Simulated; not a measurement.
## Mg on Hf(0001): change of the work function

How does Mg on the fcc site change the work function of Hf(0001) as the layer fills?

Main program and level: unnamed code; plane-wave DFT, PBE, built-in PAW.

Most raw output is cut from this account.

### 1. The starting structure

The cell holds 4 atoms: 4 Hf. Its edges and angles: a = 3.200 Å, b = 3.200 Å, c = 25.594 Å, α = 90.0°, β = 90.0°, γ = 60.0°. Vacuum lies along c.

Structure file:

```cif
data_structure
_symmetry_space_group_name_H-M 'P 1'
_symmetry_Int_Tables_number 1
_cell_length_a 3.2000
_cell_length_b 3.2000
_cell_length_c 25.5936
_cell_angle_alpha 90.000
_cell_angle_beta 90.000
_cell_angle_gamma 60.000
_cell_volume 226.97
loop_
_atom_site_label
_atom_site_type_symbol
_atom_site_fract_x
_atom_site_fract_y
_atom_site_fract_z
_atom_site_occupancy
Hf1 Hf 0.66667 0.66667 0.35165 1
Hf2 Hf 0.00000 0.00000 0.45055 1
Hf3 Hf 0.66667 0.66667 0.54945 1
Hf4 Hf 0.00000 0.00000 0.64835 1
```

### 2. The clean slab

The bare slab comes first, as the zero from which every change is counted. The two lowest layers are held at bulk places and the upper ones relax. The dipole correction removes the false field that a one-sided slab makes across the periodic vacuum, so each face gets a flat vacuum level of its own.

Contents of input.yaml:

```yaml
crystal:
  lattice:
    - [3.2, 0.0, 0.0]
    - [1.6, 2.7712812921, 0.0]
    - [0.0, 0.0, 25.5936]
  atoms:
    - { symbol: Hf, position: [0.6666666667, 0.6666666667, 0.3516504126] }
    - { symbol: Hf, position: [0.0, 0.0, 0.4505501375] }
    - { symbol: Hf, position: [0.6666666667, 0.6666666667, 0.5494498625] }
    - { symbol: Hf, position: [0.0, 0.0, 0.6483495874] }
kpoints:
  mp_grid: { grid: [12, 12, 1] }
hamiltonian:
  xc: pbe
scf:
  occupations: { method: fermi_dirac, width: 0.1 }
  convergence: { dr2_threshold: 1.0e-08 }
efield:
  axis: 3
  dipole_correction: true
  ramp_position: 0.97
  ramp_width: 0.06
relax:
  f_tol: 0.02
  max_steps: 60
  constraints: [{ sites: [0, 1] }]
output:
  write_potential: true
  write_density: true
  volumetric_format: npy
```

Launch:

```console
$ dft run input.yaml --threads 4 --pin off --max-ram 16384MiB --backend cpu --events-out ev --progress --plain --runs-dir out
```

Run time: 33 s. Hardware: 4 threads of Arm Neoverse V1, shared host; peak memory 0.7 GiB.

Relaxation path:

```tsv
step	energy less that of the first step (eV)	largest force component (eV/Å)
1	0.0000	0.8192
2	0.0064	1.1135
3	-0.0592	0.1717
4	-0.0611	0.0471
5	-0.0613	0.0017
```

Relaxation step 2 was tried and not accepted.

The run keeps the 6 symmetry operations that it works with, so distortions that break them were not tested.

The atoms that moved most (Å):

```tsv
atom	dx	dy	dz	length
Hf3	0.000	0.000	0.108	0.108
Hf4	0.000	0.000	-0.043	0.043
```

Numbers from this step:

* energy at zero smearing: -62883.4700 eV
* work function, upper face: 4.332 eV
* work function, lower face: 4.381 eV
* dipole along the normal: 0.002372 e·Å
* step between the vacuum levels: -0.04841 eV

Running mean over 2.5312 Å of the planar mean; the ramp of the sawtooth is left out. Electron's electrostatic potential energy less the Fermi level against z:

```tsv
z (Å)	electron's electrostatic potential energy less the Fermi level (eV)
3.0	4.38
3.5	4.38
4.0	4.38
4.5	4.37
5.0	4.35
5.5	4.30
6.0	4.13
6.5	3.64
7.0	2.31
7.5	-0.568
8.0	-4.04
8.5	-6.61
9.0	-7.41
9.5	-7.41
10.0	-7.30
10.5	-7.25
11.0	-7.26
11.5	-7.25
12.0	-7.07
12.5	-6.75
13.0	-6.68
13.5	-6.90
14.0	-7.23
14.5	-7.58
15.0	-8.07
15.5	-8.20
16.0	-7.96
16.5	-7.55
17.0	-6.75
17.5	-4.37
18.0	-0.937
18.5	2.06
19.0	3.51
19.5	4.05
20.0	4.24
20.5	4.30
21.0	4.32
21.5	4.33
22.0	4.33
22.5	4.33
```

The relaxation took 5 steps and lowered the energy by 0.061 eV; the largest force on the free atoms ends at 0.0017 eV/Å.

The work function of the upper face is 4.33 eV.

### 3. The covered slab, k-mesh 4×4×1, coverage 0.111 ML

System of this step: Mg/Hf(0001). The cell holds 37 atoms: 36 Hf and 1 Mg. Cell: a = 9.600 Å, b = 9.600 Å, c = 28.230 Å, α = 90.0°, β = 90.0°, γ = 60.0°. Vacuum lies along c.

The clean slab as it ended is repeated in the plane and the adsorbate is set on one face; the cell's size fixes the coverage, and the k-mesh shrinks with it to keep the sampling density about even. Adsorbate and upper layers relax, since the dipole depends on the height.

Contents of input.yaml:

```yaml
crystal:
  lattice:
    - [9.6, 0.0, 0.0]
    - [4.8, 8.3138438763, 0.0]
    - [0.0, 0.0, 28.2298412633]
  atoms:
    - { symbol: Hf, position: [0.2222222222, 0.2222222222, 0.3188115695] }
    - { symbol: Hf, position: [0.0, 0.0, 0.4084755522] }
    - { symbol: Hf, position: [0.2222222222, 0.2222222222, 0.5019797289] }
    - { symbol: Hf, position: [0.0, 0.0, 0.5862667165] }
    - { symbol: Hf, position: [0.2222222222, 0.5555555556, 0.3188115695] }
    - { symbol: Hf, position: [0.0, 0.3333333333, 0.4084755522] }
    - { symbol: Hf, position: [0.2222222222, 0.5555555556, 0.5019797289] }
    - { symbol: Hf, position: [0.0, 0.3333333333, 0.5862667165] }
[... 25 atom lines left out ...]
    - { symbol: Hf, position: [0.6666666667, 0.6666666667, 0.4084755522] }
    - { symbol: Hf, position: [0.8888888889, 0.8888888889, 0.5019797289] }
    - { symbol: Hf, position: [0.6666666667, 0.6666666667, 0.5862667165] }
    - { symbol: Mg, position: [0.1111111111, 0.1111111111, 0.6811884305] }
kpoints:
  mp_grid: { grid: [4, 4, 1] }
hamiltonian:
  xc: pbe
scf:
  occupations: { method: fermi_dirac, width: 0.1 }
  convergence: { dr2_threshold: 1.0e-08 }
efield:
  axis: 3
  dipole_correction: true
  ramp_position: 0.97
  ramp_width: 0.06
relax:
  f_tol: 0.02
  max_steps: 60
  constraints:
    - { sites: [0, 1, 4, 5, 8, 9, 12, 13, 16, 17, 20, 21, 24, 25, 28, 29, 32, 33] }
output:
  write_potential: true
  write_density: true
  volumetric_format: npy
```

It took 31 min on 4 threads; peak memory 7.5 GiB; 2 h of CPU time.

Step by step:

```tsv
step	energy less that of the first step (eV)	largest force component (eV/Å)
1	0.0000	0.5884
2	-0.0620	0.3720
3	-0.0949	0.2059
4	-0.1001	0.0314
5	-0.0994	0.0334
6	-0.1004	0.0087
```

Relaxation step 5 was tried and not accepted.

The run keeps the 6 symmetry operations that it works with, so distortions that break them were not tested.

The atoms that moved most (Å):

```tsv
atom	dx	dy	dz	length
Mg37	0.000	0.000	-0.240	0.240
Hf32	0.020	-0.011	0.044	0.050
Hf20	-0.020	-0.011	0.044	0.050
Hf24	0.000	0.023	0.044	0.050
Hf36	0.008	0.005	0.035	0.036
Hf28	0.000	-0.009	0.035	0.036
Hf12	-0.008	0.005	0.035	0.036
Hf8	0.000	-0.007	-0.030	0.030
```

The relaxed structure:

```xyz
37
Lattice="9.6000 0.0000 0.0000 4.8000 8.3138 0.0000 0.0000 0.0000 28.2298" Properties=species:S:1:pos:R:3
Hf    3.2000    1.8475    9.0000
Hf    0.0000    0.0000   11.5312
Hf    3.2113    1.8540   14.1492
Hf    0.0061    0.0035   16.5206
Hf    4.8000    4.6188    9.0000
Hf    1.6000    2.7713   11.5312
Hf    4.7978    4.6201   14.1985
Hf    1.6000    2.7643   16.5206
Hf    6.4000    7.3901    9.0000
Hf    3.2000    5.5426   11.5312
Hf    6.4000    7.3770   14.1492
Hf    3.1921    5.5471   16.5851
Hf    6.4000    1.8475    9.0000
Hf    3.2000    0.0000   11.5312
Hf    6.4000    1.8450   14.1985
Hf    3.1939    0.0035   16.5206
Hf    8.0000    4.6188    9.0000
Hf    4.8000    2.7713   11.5312
Hf    8.0022    4.6201   14.1985
Hf    4.7803    2.7599   16.5946
Hf    9.6000    7.3901    9.0000
Hf    6.4000    5.5426   11.5312
Hf    9.6203    7.3784   14.1570
Hf    6.4000    5.5654   16.5946
Hf    9.6000    1.8475    9.0000
Hf    6.4000    0.0000   11.5312
Hf    9.5887    1.8540   14.1492
Hf    6.4000   -0.0091   16.5851
Hf   11.2000    4.6188    9.0000
Hf    8.0000    2.7713   11.5312
Hf   11.2000    4.6423   14.1570
Hf    8.0197    2.7599   16.5946
Hf   12.8000    7.3901    9.0000
Hf    9.6000    5.5426   11.5312
Hf   12.7797    7.3784   14.1570
Hf    9.6079    5.5471   16.5851
Mg    1.6000    0.9238   18.9897
```

This step gave:

```yaml
energy_at_zero_smearing: -567875.2517 eV
work_function_upper_face: 3.715 eV
work_function_lower_face: 4.374 eV
dipole_along_the_normal: 0.2905 e·Å
step_between_the_vacuum_levels: -0.6585 eV
```

Running mean over 2.5312 Å of the planar mean; the ramp of the sawtooth is left out. The electron's electrostatic potential energy less the Fermi level by z:

```tsv
z (Å)	electron's electrostatic potential energy less the Fermi level (eV)
3.5	4.37
4.0	4.37
4.5	4.36
5.0	4.35
5.5	4.29
6.0	4.12
6.5	3.64
7.0	2.30
7.5	-0.565
8.0	-4.04
8.5	-6.60
9.0	-7.41
9.5	-7.41
10.0	-7.30
10.5	-7.25
11.0	-7.26
11.5	-7.24
12.0	-7.07
12.5	-6.76
13.0	-6.70
13.5	-6.92
14.0	-7.25
14.5	-7.56
15.0	-7.99
15.5	-8.09
16.0	-7.89
16.5	-7.52
17.0	-6.80
17.5	-4.69
18.0	-1.63
18.5	1.13
19.0	2.45
19.5	2.90
20.0	3.15
20.5	3.44
21.0	3.62
21.5	3.68
22.0	3.70
22.5	3.71
23.0	3.71
23.5	3.72
24.0	3.72
24.5	3.72
25.0	3.72
```

The relaxation took 6 steps and lowered the energy by 0.10 eV; the largest force on the free atoms ends at 0.0087 eV/Å.

The covered face has 3.72 eV, -0.62 eV against the clean one; the bare back face has moved by -0.01 eV, a measure of how thin the slab is.

### 4. The covered slab, k-mesh 6×6×1, coverage 0.25 ML

System of this step: Mg/Hf(0001). The cell holds 17 atoms: 16 Hf and 1 Mg. Cell: a = 6.400 Å, b = 6.400 Å, c = 28.230 Å, α = 90.0°, β = 90.0°, γ = 60.0°. Vacuum lies along c.

Another coverage, to see how the dipoles act on each other as their distance changes.

Contents of input.yaml:

```yaml
crystal:
  lattice:
    - [6.4, 0.0, 0.0]
    - [3.2, 5.5425625842, 0.0]
    - [0.0, 0.0, 28.2298412633]
  atoms:
    - { symbol: Hf, position: [0.3333333333, 0.3333333333, 0.3188115695] }
    - { symbol: Hf, position: [0.0, 0.0, 0.4084755522] }
    - { symbol: Hf, position: [0.3333333333, 0.3333333333, 0.5019797289] }
    - { symbol: Hf, position: [0.0, 0.0, 0.5862667165] }
    - { symbol: Hf, position: [0.3333333333, 0.8333333333, 0.3188115695] }
    - { symbol: Hf, position: [0.0, 0.5, 0.4084755522] }
    - { symbol: Hf, position: [0.3333333333, 0.8333333333, 0.5019797289] }
    - { symbol: Hf, position: [0.0, 0.5, 0.5862667165] }
    - { symbol: Hf, position: [0.8333333333, 0.3333333333, 0.3188115695] }
    - { symbol: Hf, position: [0.5, 0.0, 0.4084755522] }
    - { symbol: Hf, position: [0.8333333333, 0.3333333333, 0.5019797289] }
    - { symbol: Hf, position: [0.5, 0.0, 0.5862667165] }
    - { symbol: Hf, position: [0.8333333333, 0.8333333333, 0.3188115695] }
    - { symbol: Hf, position: [0.5, 0.5, 0.4084755522] }
    - { symbol: Hf, position: [0.8333333333, 0.8333333333, 0.5019797289] }
    - { symbol: Hf, position: [0.5, 0.5, 0.5862667165] }
    - { symbol: Mg, position: [0.1666666667, 0.1666666667, 0.6811884305] }
kpoints:
  mp_grid: { grid: [6, 6, 1] }
hamiltonian:
  xc: pbe
scf:
  occupations: { method: fermi_dirac, width: 0.1 }
  convergence: { dr2_threshold: 1.0e-08 }
efield:
  axis: 3
  dipole_correction: true
  ramp_position: 0.97
  ramp_width: 0.06
relax:
  f_tol: 0.02
  max_steps: 60
  constraints: [{ sites: [0, 1, 4, 5, 8, 9, 12, 13] }]
output:
  dos: { projected: true, e_range: [-8, 4] }
  write_potential: true
  write_density: true
  volumetric_format: npy
  elf: true
```

Run time: 6.6 min. Hardware: 4 threads; peak memory 5.6 GiB.

Step by step:

```tsv
step	energy less that of the first step (eV)	largest force component (eV/Å)
1	0.0000	0.5498
2	-0.0528	0.4061
3	-0.0945	0.2357
4	-0.1000	0.0854
5	-0.1026	0.0098
```

Forces are held to the 6 operations that the run works with; a distortion that breaks them can't arise in this run.

The atoms that moved most (Å):

```tsv
atom	dx	dy	dz	length
Mg17	0.000	0.000	-0.234	0.234
Hf16	0.000	0.000	0.114	0.114
Hf15	0.000	0.000	-0.062	0.062
Hf8	0.000	0.014	-0.001	0.014
Hf12	0.012	-0.007	-0.001	0.014
Hf4	-0.012	-0.007	-0.001	0.014
Hf7	0.000	-0.009	0.005	0.010
Hf11	-0.008	0.005	0.005	0.010
```

Final coordinates:

```cif
data_structure
_symmetry_space_group_name_H-M 'P 1'
_symmetry_Int_Tables_number 1
_cell_length_a 6.4000
_cell_length_b 6.4000
_cell_length_c 28.2298
_cell_angle_alpha 90.000
_cell_angle_beta 90.000
_cell_angle_gamma 60.000
_cell_volume 1001.38
loop_
_atom_site_label
_atom_site_type_symbol
_atom_site_fract_x
_atom_site_fract_y
_atom_site_fract_z
_atom_site_occupancy
Hf1 Hf 0.33333 0.33333 0.31881 1
Hf2 Hf 0.00000 0.00000 0.40848 1
Hf3 Hf 0.33417 0.33417 0.50215 1
Hf4 Hf 0.99876 0.99876 0.58623 1
Hf5 Hf 0.33333 0.83333 0.31881 1
Hf6 Hf 0.00000 0.50000 0.40848 1
Hf7 Hf 0.33417 0.83165 0.50215 1
Hf8 Hf 0.99876 0.50248 0.58623 1
Hf9 Hf 0.83333 0.33333 0.31881 1
Hf10 Hf 0.50000 0.00000 0.40848 1
Hf11 Hf 0.83165 0.33417 0.50215 1
Hf12 Hf 0.50248 0.99876 0.58623 1
Hf13 Hf 0.83333 0.83333 0.31881 1
Hf14 Hf 0.50000 0.50000 0.40848 1
Hf15 Hf 0.83333 0.83333 0.49977 1
Hf16 Hf 0.50000 0.50000 0.59032 1
Mg17 Mg 0.16667 0.16667 0.67289 1
```

This step gave:

```yaml
energy_at_zero_smearing: -253457.7821 eV
work_function_upper_face: 3.137 eV
work_function_lower_face: 4.368 eV
dipole_along_the_normal: 0.2412 e·Å
step_between_the_vacuum_levels: -1.231 eV
```

The density of states has structure finer than the step of the table below, so its rows give means over 0.25 eV, whole bins alone (the curve runs from -8 to 1.98 eV). Peaks (eV: height): -1.080: 44.3, -0.930: 50.5, -0.810: 46.9, 0.510: 36.7, 1.350: 69.5, 1.590: 36.9, 1.710: 40.6.

The density of states by energy, zero at the Fermi level; means over each step:

energy (eV), density of states (states/eV a cell) and a bar:
```
    -7.25        0.0 
    -7.00        0.0 
    -6.75        0.9 #
    -6.50        1.0 #
    -6.25        1.1 #
    -6.00        1.3 #
    -5.75        2.3 ##
    -5.50        3.0 ###
    -5.25        2.3 ##
    -5.00        2.1 ##
    -4.75        4.5 #####
    -4.50        4.3 #####
    -4.25        2.7 ###
    -4.00        4.9 #####
    -3.75        9.8 ##########
    -3.50        4.0 ####
    -3.25       14.3 ###############
    -3.00       10.4 ###########
    -2.75       13.3 ##############
    -2.50       12.8 #############
    -2.25       15.2 ################
    -2.00       14.1 ###############
    -1.75        7.8 ########
    -1.50       15.2 ################
    -1.25       21.7 #######################
    -1.00       28.2 ##############################
    -0.75       17.3 ##################
    -0.50       15.7 #################
    -0.25       21.5 #######################
     0.00       20.5 ######################
     0.25       23.5 #########################
     0.50       26.6 ############################
     0.75       27.0 ############################
     1.00       28.6 ##############################
     1.25       27.4 #############################
     1.50       20.7 ######################
     1.75       23.0 ########################
```

Projected DOS per atom over height of the atomic layer and energy from the Fermi level. Layers: Hf4 Hf4 Hf4 Hf4 Mg from below.

Ten even steps from '_' (0.00 states/eV) to '@' (1.91 states/eV), each cell a mean:
```
**##%%##__
==++####..
@@%%**%%..
@@****%%::
@@====##..
**----++__
##@@%%%%__
++==++**..
::--------
========::
----====..
::--==::..
..::::::__
..____..__
........__
__________
__________
__________
__________
__________
__________
__________
```
Columns: height of the atomic layer (Å) from 9 to 19.0; rows upwards: energy from the Fermi level (eV) from -7.96 to 1.95.

ELF in the ca plane at fractional y = 0.000, with atoms of Hf within 0.2 Å of it. It is the smooth field of the valence electrons, not physical close to the nuclei.

Ten even steps from '0' (0.00) to '9' (0.84), each cell a mean:
```
73389995246678743899951123333211000000000000
53247862243334532588621222211100000000000000
23222322331222232223212332110000000000000000
13542234421332135432344432100000000000000000
13542234421332134422234432100000000000000000
23222322331122232233212332110000000000000000
53247862243334532588621122211100000000000000
73389995246678743899951123333211000000000000
73489996257789844999961245666542100000000000
63269984245456642699831356678765310000000000
33224531232122332245313553347887421000000000
23422223431232134322236631015898531000000000
13543235521242125533357620015898631000000000
23422223431222133322236631016898531000000000
33225532232222332355313553357886421000000000
63269984245556642799831356678765310000000000
73489996257789844999961245666542100000000000
```
Columns run along c (16.0 Å, from fractional 0.35 to 0.91 of the cell), rows up along a (6.4 Å). Atoms in or near the plane, at fractional coordinates: Hf at (0.41, 0.00), Hf at (0.59, 0.00), Hf at (0.41, 0.50), Hf at (0.59, 0.50).

Electrostatic potential energy in the ca plane at fractional y = 0.000, with atoms of Hf within 0.2 Å of it. With pseudopotentials it is smooth inside the atoms' cores, unlike the true potential.

Ten even steps from '0' (-35 eV) to '9' (9 eV), each cell a mean:
```
98510003799999985000047999999999999999999999
98741126898888887311368999999999999999999999
88876678888767888766789999999999999999999999
89998889987556789888899999999999999999999999
89988889987556789888899999999999999999999999
88876568888767888765789999999999999999999999
98741126898888887311268999999999999999999999
98510003799999985000047999999999999999999999
98500103799999984001037999999999999999999999
98620014899999986200158999999999999999999999
88864357898878888643578988889999999999999999
89987788988656788877889887788999999999999999
89998889987555789988999887788999999999999999
89987788988666788877889887788999999999999999
88864357898878888643578988889999999999999999
98620014899999986100158999999999999999999999
98500103799999984001037999999999999999999999
```
Columns run along c (16.0 Å, from fractional 0.35 to 0.91 of the cell; values clipped at the 3rd and 97th percentile), rows up along a (6.4 Å). Atoms in or near the plane, at fractional coordinates: Hf at (0.41, 0.00), Hf at (0.59, 0.00), Hf at (0.41, 0.50), Hf at (0.59, 0.50).

Valence density in the ca plane at fractional y = 0.000, with atoms of Hf within 0.2 Å of it. It is the smooth field of the valence electrons, not physical close to the nuclei.

Values in e/Å³, 9 rows by 16 columns, each cell a mean:
```
 0  8  5  0  0  0  8  6  0  0  0  0  0  0  0  0
 0  0  0  0  1  0  0  0  0  0  0  0  0  0  0  0
 0  0  0  0  1  0  0  0  0  0  0  0  0  0  0  0
 0  5  3  0  0  0  5  4  0  0  0  0  0  0  0  0
 0 15 10  0  0  0 14 11  0  0  0  0  0  0  0  0
 0  2  1  0  0  0  2  2  0  0  0  0  0  0  0  0
 0  0  0  0  1  0  0  0  0  0  0  0  0  0  0  0
 0  1  1  0  0  0  1  1  0  0  0  0  0  0  0  0
 0 13  8  0  0  0 12  9  0  0  0  0  0  0  0  0
```
Columns run along c (16.0 Å, from fractional 0.35 to 0.91 of the cell), rows up along a (6.4 Å). Atoms in or near the plane, at fractional coordinates: Hf at (0.41, 0.00), Hf at (0.59, 0.00), Hf at (0.41, 0.50), Hf at (0.59, 0.50).

The relaxation took 5 steps and lowered the energy by 0.10 eV; the largest force on the free atoms ends at 0.0098 eV/Å.

By hand: a sheet of dipoles makes a step −p/(ε₀A) in the electron's potential. With e/ε₀ = 180.95 V·Å, p = 0.2412 e·Å and A = 35.47 Å², that is −180.95 × (0.2412) / 35.47 = -1.231 eV, and the two vacuum levels of the run differ by -1.231 eV.

The covered face has 3.14 eV, -1.19 eV against the clean one; the bare back face has moved by -0.01 eV, a measure of how thin the slab is.

(Continued in part 2 of 2.)

[Logs are printed without paths, hosts, clocks, repeated set-up lines and the standing remarks that a program may print on its own settings, such as how far it seeks lower states.]

[Hosts, paths, dates, database ids (printed as entryN), source tags and the programs' standing remarks are cut or masked in the printed files.]

[Maps of the electrostatic potential energy from the program leave out the sawtooth potential of an applied field or a dipole correction, so their vacuum need not be flat; planar profiles and work functions include it.]

[The density of states shown here was stored with 400 of the rows of the run's finer table, so its peaks can read low, often by over a quarter, or be missed, and its means over a window can be off by a tenth or more.]
